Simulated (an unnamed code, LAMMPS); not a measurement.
# An extra electron or hole in glassy 22BaO-78TiO2 (mol %) (89 atoms), part 2 of 4

Aim: add and remove one electron in glassy 22BaO-78TiO2 (mol %) (89 atoms), with atoms held and relaxed, and read trapping energy and localisation.

unnamed code; Kohn-Sham DFT, PBEsol, PAW (set soft_1), plane waves.

The cell: 7 Ba, 25 Ti and 57 O. The quench rate of 100 K/ps is many orders above laboratory rates. The starting topology of bonds comes from the classical model. Only the Γ point is sampled, in a cell whose shortest periodic width is 11 Å. Spin–orbit coupling is left out.

So far. Step 2 (Single point at the start): The r.m.s. force at the start is 1.0 eV/Å. Step 3 (Relaxation): The relaxation converged after 18 steps, 7.56 eV below its start, with a largest force component of 0.036 eV/Å.

## 4. Single point at the relaxed geometry

One more single point at the end of the walk gives the fuller output and checks the residual forces.

Contents of input.yaml:

```yaml
crystal:
  lattice:
    - [10.81076, 0.0, 0.0]
    - [0.0, 10.81076, 0.0]
    - [0.0, 0.0, 10.81076]
  atoms:
    - { symbol: Ba, position: [0.11325, 0.70685, 0.45543] }
    - { symbol: Ba, position: [0.13503, 0.54961, 0.08674] }
    - { symbol: Ba, position: [0.94287, 0.16734, 0.01086] }
    - { symbol: Ba, position: [0.56907, 0.39922, 0.84857] }
    - { symbol: Ba, position: [0.7671, 0.61908, 0.61294] }
    - { symbol: Ba, position: [0.28907, 0.95326, 0.88168] }
    [... 77 atom lines left out ...]
    - { symbol: O, position: [0.65272, 0.70837, 0.28054] }
    - { symbol: O, position: [0.51466, 0.46866, 0.13962] }
    - { symbol: O, position: [0.37258, 0.68629, 0.5054] }
    - { symbol: O, position: [0.93091, 0.65886, 0.98597] }
    - { symbol: O, position: [0.20388, 0.93071, 0.54481] }
    - { symbol: O, position: [0.77064, 0.03178, 0.65737] }
kpoints:
  mp_grid: { grid: [1, 1, 1] }
hamiltonian:
  xc: pbesol
  pseudopotentials: { kind: paw, paw: { folder: soft_1 }, xc_functional: pbe }
scf:
  occupations: { method: gaussian, width: 0.025 }
output:
  forces: true
  stress: true
  populations: true
  dos:
    method: { smearing: { sigma: 0.15 } }
    de: 0.1
    projected: { site_lists: { Ba: [Ba], O: [O], Ti: [Ti] } }
  eigenvalues: true
  write_density: true
  write_potential: true
  volumetric_format: npy
  elf: true
```

Run with:

```bash
> dft run input.yaml --threads 4 --pin off --max-ram 8192MiB --backend cpu --events-out ev --progress --plain --runs-dir out
```

Numbers of over 12 decimals in the logs are rounded to 6 here.

Log:

```text
[...]
Crystal: 89 atoms, lattice volume = 1263.481 Å³
Basis set: ecut = 420 eV, 24837 PW (Γ), exchange–correlation on 150×150×150 points (8 copies of the dense FFT grid, shifted against one another)
Bands: 445, of which v1, the nominal top of the filled ones, is band 356 counted from 1 (355 counted from 0)
Symmetry: 1 space group operations
[...]
k-points: 1
[...]
SCF iter   1: F=—  HF=-134994.113935 eV  |F-HF|=—  |Δ(HF+E_count)|=         —  Δρ=5.01e-2  dr2=5.43e1  ethr=3.10e-3  ⟨swp⟩=6.0  Hψ=1664  notcnv=0  defer=11
[...]
SCF iter  12: F=-134982.083165 eV  HF=-134982.083165 eV  |F-HF|=5.24e-9  |Δ(HF+E_count)|=   7.77e-8  Δρ=1.03e-6  dr2=1.64e-8  ethr=1.40e-11  ⟨swp⟩=16.0  Hψ=3370  notcnv=0
SCF 1 converged in 12 iterations: F = -134982.083165 eV  dr2 = 1.64e-8
[...]
SCF converged after 12 iterations
Free energy (F): -134982.083165 eV
[...]
Internal energy: -134982.083165 eV  (E = F + TS)
E sigma→0 (E₀):  -134982.083165 eV
Fermi energy:    7.654891 eV
[...]
--- Forces (eV/Å), atoms counted from 1 ---
  atom   1  Ba     0.00907803     0.01253251     0.00866351
  atom   2  Ba    -0.00629691    -0.00118209    -0.00771476
  atom   3  Ba    -0.00591291     0.00391911     0.00352054
  atom   4  Ba    -0.00351314     0.00184746     0.01590820
  atom   5  Ba     0.00612697     0.00340310    -0.00223912
  atom   6  Ba    -0.01137135     0.00584766     0.00394352
  atom   7  Ba    -0.00679350    -0.00468397     0.00026791
  atom   8  Ti     0.01433009     0.03505856     0.00977200
  atom   9  Ti     0.01288448    -0.02109859     0.01480430
  atom  10  Ti     0.00614719     0.01214629     0.00047336
  atom  11  Ti    -0.00830155     0.00262213     0.03097152
  atom  12  Ti     0.00758156     0.00340819    -0.01298444
  atom  13  Ti     0.02365478     0.01167035     0.01058492
  atom  14  Ti    -0.00897309     0.00477085     0.00365878
[...]
atom  88  O      0.01818692    -0.00382996    -0.01961267
  atom  89  O      0.00142163     0.00884336    -0.01460052
  max |Σ_I F_I| component: 3.97e-5 eV/Å
--- Stress (GPa, compression-positive) ---
       -3.263808      -0.516346      -0.944785
       -0.516346      -3.940015       0.559450
       -0.944784       0.559450      -3.751857
  P = ⅓ Tr σ = -3.6519 GPa (-36.519 kbar)
--- Band table (eV) ---
[...]
--- Löwdin populations: 89 sites ---
  site symbol       q [e]
     0     Ba      8.2202
     1     Ba      8.2121
     2     Ba      8.2210
[...]
88      O      6.7755
  spilling = 0.005243 (of n_electrons = 712.000000)
```

Wall time 17 s (4 threads of Intel Xeon Platinum 8375C at 2.90GHz (Ice Lake), shared host); peak memory 2.1 GiB.

The run gave:

| Quantity | Value |
| --- | --- |
| free energy | -134982.0832 eV |
| free energy per atom | -1516.6526 eV/atom |
| SCF cycles | 12 |
| pressure | -3.652 GPa |
| r.m.s. force component | 0.0106 eV/Å |
| longest force | 0.04217 eV/Å |
| Fermi energy | 7.655 eV |
| gap (highest filled to lowest empty level) | 2.876 eV |
| spilling of the projection | 0.005243 |

Löwdin charges by element (they lack the spilled electrons, 0.042 e an atom on average):

```csv
element,coordination,atoms,mean charge (e),spread,least,most
Ba,all,7,1.79,0.009,1.78,1.80
O,all,57,-0.723,0.0561,-0.839,-0.538
Ti,all,25,1.30,0.0225,1.25,1.35
```

States in the cell by windows of 0.5 eV, zero at the Fermi level; the larger projections on atomic orbitals stand beside the total:

```
from (eV)  to (eV)  total   O p  Ti d
      -10       -6    0.0   0.0   0.0
       -6     -5.5    8.0   5.7   1.7
     -5.5       -5   36.5  25.6   8.8
       -5     -4.5   54.6  39.2  12.9
     -4.5       -4   48.9  37.2   9.4
       -4     -3.5   36.9  29.4   5.8
     -3.5       -3   38.6  32.1   4.8
       -3     -2.5   42.5  37.2   3.8
     -2.5       -2   43.5  39.5   2.7
       -2     -1.5   29.1  27.0   1.4
     -1.5       -1    3.3   3.1   0.2
       -1        1    0.0   0.0   0.0
        1      1.5    3.7   0.3   3.3
      1.5        2   30.7   3.1  26.4
        2      2.5   35.4   4.9  28.8
      2.5        3   39.8   7.1  30.1
```

Between -26 and -10 eV lie 156 more states.

The stored curve holds about 498 of the 712 electrons; the rest, give or take the few that broadening carries across the Fermi level, lie in deeper levels below its range.

The levels nearest the highest filled one (over half full), pooled over k-points and spins:

| level less the highest filled one (eV) | occupation |
| --- | --- |
| -0.221 | 2 |
| -0.203 | 2 |
| -0.182 | 2 |
| -0.126 | 2 |
| -0.108 | 2 |
| 0 | 2 |
| 2.88 | 0 |
| 2.95 | 0 |
| 3.01 | 0 |
| 3.02 | 0 |
| 3.05 | 0 |
| 3.13 | 0 |

Electrostatic potential energy in the ac plane at fractional y = 0.181, with atoms of Ba and Ti and O within 0.2 Å of it. With pseudopotentials it is smooth inside the atoms' cores, unlike the true potential.

Ten even steps from '0' (-35 eV) to '9' (13 eV), each cell a mean:
```
268994003888999999999999873000
689994004999999999999999986434
889987558999999999999999998878
998765689999999999999999999999
998521258999999999999999999999
998410156436999962379999999999
998632464002888820048767899999
999887887324643542365212589999
999999999886200158873000379999
999999999986100048884101589999
999999999997411367567656888999
999999999998866772016888975699
999999999646999982016999987899
788679998314999998679999999988
356569998657999999999999999875
126789998889999999999999999862
246899999999999999999999998664
778999999999999999999999983147
999999999999999999889999984358
999999988778899998758999999899
899999873114799998878999998888
689999851001689999999999986434
268999851001689999999999873000
058999655335899999999999861000
```
Columns run along a (10.8 Å; values clipped at the 3rd and 97th percentile), rows up along c (10.8 Å). Atoms in or near the plane, at fractional coordinates: Ba at (0.94, 0.01), Ti at (0.32, 0.08), Ti at (0.46, 0.61), O at (0.33, 0.72), O at (0.23, 0.95), O at (0.61, 0.49), O at (0.59, 0.72).

ELF in the ac plane at fractional y = 0.181, with atoms of Ba and Ti and O within 0.2 Å of it. It is the smooth field of the valence electrons, not physical close to the nuclei.

Ten even steps from '_' (0.00) to '@' (0.88), each cell a mean:
```
@@##....##@@##**%%++..__::******--..____________::%%@@##==**
##--__::##@@****%%##--____::::::__________________==##@@@@@@
::______--**%%%%##==..______________________________..--====
________..::::::......__________::----..______..----::..____
______::++##**..::++****--____--##%%%%**::____==##%%##==..__
__....::**%%##::**%%%%@@**....**@@%%@@%%++..__==##%%%%**::__
____....--++----%%**++@@##....**%%++**@@==......==####++..__
____....______==%%%%%%%%--------##%%%%**--++##++..::::..____
__..::::..____--**####--++%%%%**--++++::==%%%%%%==__________
____..::..______..::....##%%####::..::..--##%%##::..----::__
__________________....__==####==--##%%##==::::..::**%%%%**::
____......____..==****==......::##%%**##%%==....**@@@@@@##--
__::++##**--__::##@@@@%%**..__--%%%%**##%%++....**%%@@%%**::
__--##@@@@**..::##@@%%@@##::__..++%%@@@@##--____::++**++::__
--::**@@@@##::..++%%%%%%==..____..--++==::________________--
**==--**##++..__..--==--..________________________::----..++
++--..::--..______________..::..________________--##%%%%++--
..____________....________....____..--==--..____++%%@@%%%%==
..__________..::::..____________..==##%%##++..__==%%@@@@@@**
____________..........__________..++%%@@@@##::__..++####++--
..____________..==**##==__........--##%%%%**::______..::::::
##==__________--%%%%%%##..--++--....--++==::______--**%%%%@@
@@%%::__..==--::**##%%**::**%%##--____....______::%%@@##==##
@@@@--__++%%%%##======::::##%%##++..____________--@@@@--__::
```
Columns run along a (10.8 Å), rows up along c (10.8 Å). Atoms in or near the plane, at fractional coordinates: Ba at (0.94, 0.01), Ti at (0.32, 0.08), Ti at (0.46, 0.61), O at (0.33, 0.72), O at (0.23, 0.95), O at (0.61, 0.49), O at (0.59, 0.72).

Filled and empty levels are parted by 2.88 eV (at Γ alone); a semilocal functional tends to put such gaps too low. In a disordered cell it changes from sample to sample, and tail or defect levels can set it. Mean Löwdin charges: Ba +1.79, O -0.72, Ti +1.30 e (they miss 0.52 % of the electrons, so they add up to more than the cell's charge). The largest share in the top eV of filled states is O p (93 % of the projected weight), and in the lowest eV of empty states Ti d (86 % of the projected weight).

## 5. An extra electron, atoms held

The electron count changes by one with the atoms held: a vertical process, on a uniform background, with spin and a narrow Fermi–Dirac smearing. Its energy against the neutral cell hangs on the program's zero of potential.

Contents of input.yaml:

```yaml
crystal:
  lattice:
    - [10.81076, 0.0, 0.0]
    - [0.0, 10.81076, 0.0]
    - [0.0, 0.0, 10.81076]
  atoms:
    [... the 89 atom lines of step 4 ...]
total_charge: -1
kpoints:
  mp_grid: { grid: [1, 1, 1] }
hamiltonian:
  xc: pbesol
  pseudopotentials: { kind: paw, paw: { folder: soft_1 }, xc_functional: pbe }
scf:
  occupations: { method: fermi_dirac, width: 0.01 }
  lower_state_search: "off"
output:
  forces: true
  stress: true
  populations: intrinsic
  dos:
    method: { smearing: { sigma: 0.15 } }
    de: 0.1
    projected: { site_lists: { Ba: [Ba], O: [O], Ti: [Ti] } }
  eigenvalues: true
  write_density: true
  write_potential: true
  volumetric_format: npy
magnetization:
  spin_polarized: true
  initial_magnetization: 1
```

Log:

```text
[...]
Crystal: 89 atoms, lattice volume = 1263.481 Å³
Basis set: ecut = 420 eV, 24837 PW (Γ), exchange–correlation on 150×150×150 points (8 copies of the dense FFT grid, shifted against one another)
Bands: 446, of which v1, the nominal top of the filled ones, is band 357 counted from 1 (356 counted from 0)
Symmetry: 1 space group operations
[...]
k-points: 1
[...]
Starting moments: Σ|m| = 1 μB on 89 of 89 sites
[...]
SCF iter   1: F=—  HF=-134984.921436 eV  |F-HF|=—  |Δ(HF+E_count)|=         —  Δρ=2.61e-2 (↑2.61e-2 ↓2.50e-2)  dr2=5.85e1  dr2_m=1.39e-1  M=1.000 μB ∫|m|=1.045 μB  β_m=1.00  ethr=3.10e-3  ⟨swp⟩=6.0  Hψ=3356  notcnv=0  defer=15
[...]
spin=Collinear: Resta preconditioning applied to the charge; magnetization (m = ρ↑ − ρ↓) channel mixes plain (no charge-response kernel on spin).
SCF iter   2: F=—  HF=-134979.307765 eV  |F-HF|=—  |Δ(HF+E_count)|=         —  Δρ=1.85e-2 (↑1.85e-2 ↓1.76e-2)  dr2=2.79e1  dr2_m=1.26e-1  M=0.535 μB ∫|m|=0.665 μB  β_m=0.30  ethr=3.10e-3  ⟨swp⟩=2.0  Hψ=1045  notcnv=0  defer=157
[...]
SCF iter  10: F=—  HF=-134972.931636 eV  |F-HF|=—  |Δ(HF+E_count)|=   1.16e-2  Δρ=6.04e-4 (↑6.04e-4 ↓5.27e-4)  dr2=5.36e-3  dr2_m=2.46e-3  M=0.995 μB ∫|m|=1.193 μB  β_m=0.30  ethr=2.21e-6  ⟨swp⟩=2.0  Hψ=1364  notcnv=0  defer=138
[...]
spin-set hold released at iteration 10 (site moments contracting): the magnetisation degrees of freedom join the quasi-Newton model from the next iteration; the mixer history was flushed
SCF iter  11: F=—  HF=-134972.934124 eV  |F-HF|=—  |Δ(HF+E_count)|=   2.49e-3  Δρ=4.11e-4 (↑4.04e-4 ↓4.11e-4)  dr2=3.03e-3  dr2_m=1.26e-3  M=0.996 μB ∫|m|=1.207 μB  β_m=0.62  ethr=7.52e-7  ⟨swp⟩=2.0  Hψ=789  notcnv=0  defer=138
[...]
SCF iter  22: F=-134972.937029 eV  HF=-134972.937029 eV  |F-HF|=2.47e-9  |Δ(HF+E_count)|=   2.20e-8  Δρ=6.20e-7 (↑6.20e-7 ↓5.54e-7)  dr2=2.25e-8  dr2_m=3.52e-10  M=0.997 μB ∫|m|=1.265 μB  ethr=1.40e-11  ⟨swp⟩=7.0  Hψ=4444  notcnv=0
SCF 1 converged in 22 iterations: F = -134972.937029 eV  dr2 = 2.25e-8
[...]
SCF converged after 22 iterations
Magnetization: 0.9973 μB (356.9987 up, 356.0013 down)
Absolute magnetization: 1.2659 μB (∫|ρ↑−ρ↓|, with the PAW one-centre terms)
[...]
Per-site moments (μB) at R_I (Å): [(0.000260034, 1.134107), (0.000188584, 1.070791), (0.000471389, 1.098836), (0.000733896, 1.089180), (6.460518833056438e-5, 1.064313), [...]
Free energy (F): -134972.937029 eV
[...]
Internal energy: -134972.932579 eV  (E = F + TS)
E sigma→0 (E₀):  -134972.934804 eV
Entropy (-TS):   -0.004450 eV (-0.050 meV/atom)
Fermi energy:    9.219752 eV
[...]
--- Forces (eV/Å), atoms counted from 1 ---
  atom   1  Ba     0.00027515     0.06943886    -0.01485305
  atom   2  Ba    -0.09290101    -0.00946138    -0.01308640
  atom   3  Ba     0.02293689     0.08956073    -0.02399787
  atom   4  Ba     0.06156297    -0.09068503    -0.01895247
  atom   5  Ba     0.04712310    -0.07553864    -0.01240587
  atom   6  Ba    -0.04893773     0.08847318    -0.00531441
  atom   7  Ba    -0.04683422     0.06408682     0.03698409
  atom   8  Ti     0.02225311    -0.04080951     0.03353481
  atom   9  Ti    -0.01361042    -0.05246007    -0.01163347
  atom  10  Ti     0.18701673     0.09104245     0.01383755
  atom  11  Ti     0.03479159     0.13472101    -0.09012865
  atom  12  Ti    -0.04284426    -0.20531947     0.12436508
  atom  13  Ti    -0.02522115     0.14126199    -0.08838431
  atom  14  Ti     0.01258379    -0.00566359     0.12048434
[...]
atom  88  O     -0.13775063    -0.06746707     0.08141047
  atom  89  O     -0.00031345    -0.24732632     0.10860582
  max |Σ_I F_I| component: 2.67e-5 eV/Å
--- Stress (GPa, compression-positive) ---
       -3.399958      -0.526563      -0.907545
       -0.526563      -4.121146       0.541922
       -0.907545       0.541922      -3.974526
  P = ⅓ Tr σ = -3.8319 GPa (-38.319 kbar)
--- Band table (eV) ---
[...]
--- intrinsic populations: 89 sites ---
  site symbol       q [e]    m [muB]
     0     Ba      8.2213     0.0000
     1     Ba      8.2143     0.0000
     2     Ba      8.2217     0.0005
[...]
88      O      6.8485    -0.0026
  spilling = -0.000000 (of n_electrons = 713.000000)
```

Wall time 46 s (4 threads); peak memory 3.3 GiB.

An extra electron, atoms held: the energy stands 9.15 eV above that of the reference, with a moment of 1.00 μB.

The levels nearest the highest filled one (over half full), pooled over k-points and spins:

```csv
level less the highest filled one (eV),occupation
-3.04,1
-2.94,1
-2.94,1
0,0.944
0.0568,0.054
0.0954,0.001
0.101,0.001
0.113,0
```

Spin density in the ac plane at fractional y = 0.181, with atoms of Ba and Ti and O within 0.2 Å of it.

Ten even steps from '0' (-0.012 e/Å³) to '9' (0.074 e/Å³), each cell a mean:
```
111111111111111111111111111111
111111011111111111111111111111
111111111111111111111111111111
111232111111111111111111111111
111243221111111111111111111111
111123221101111112111111111111
111111111000111111111111111111
111111111001122111111222211111
111111111111354111113565211111
111111111112488311112397111111
111111111111157311111244111111
111111111111122111001121111111
111111111111111111101111111111
111111111111111111111111111111
111111111111111111111111111111
111111111111111111111111111111
111111111111111111111111111112
111111111111111111111111111111
111111111111111111111111111111
111111111111111111111111111111
111111111231111111111111111111
111111112232111111111111111111
111111111222111111111111111111
111111111211111111111111111111
```
Columns run along a (10.8 Å), rows up along c (10.8 Å). Atoms in or near the plane, at fractional coordinates: Ba at (0.94, 0.01), Ti at (0.32, 0.08), Ti at (0.46, 0.61), O at (0.33, 0.72), O at (0.23, 0.95), O at (0.61, 0.49), O at (0.59, 0.72).

[end of part 2 of 4]

[Logs are printed without paths, hosts, clocks, repeated set-up lines and the standing remarks that a program may print on its own settings, such as how far it seeks lower states.]

[Hosts, paths, dates, database ids (printed as entryN), source tags and the programs' standing remarks are cut or masked in the printed files.]
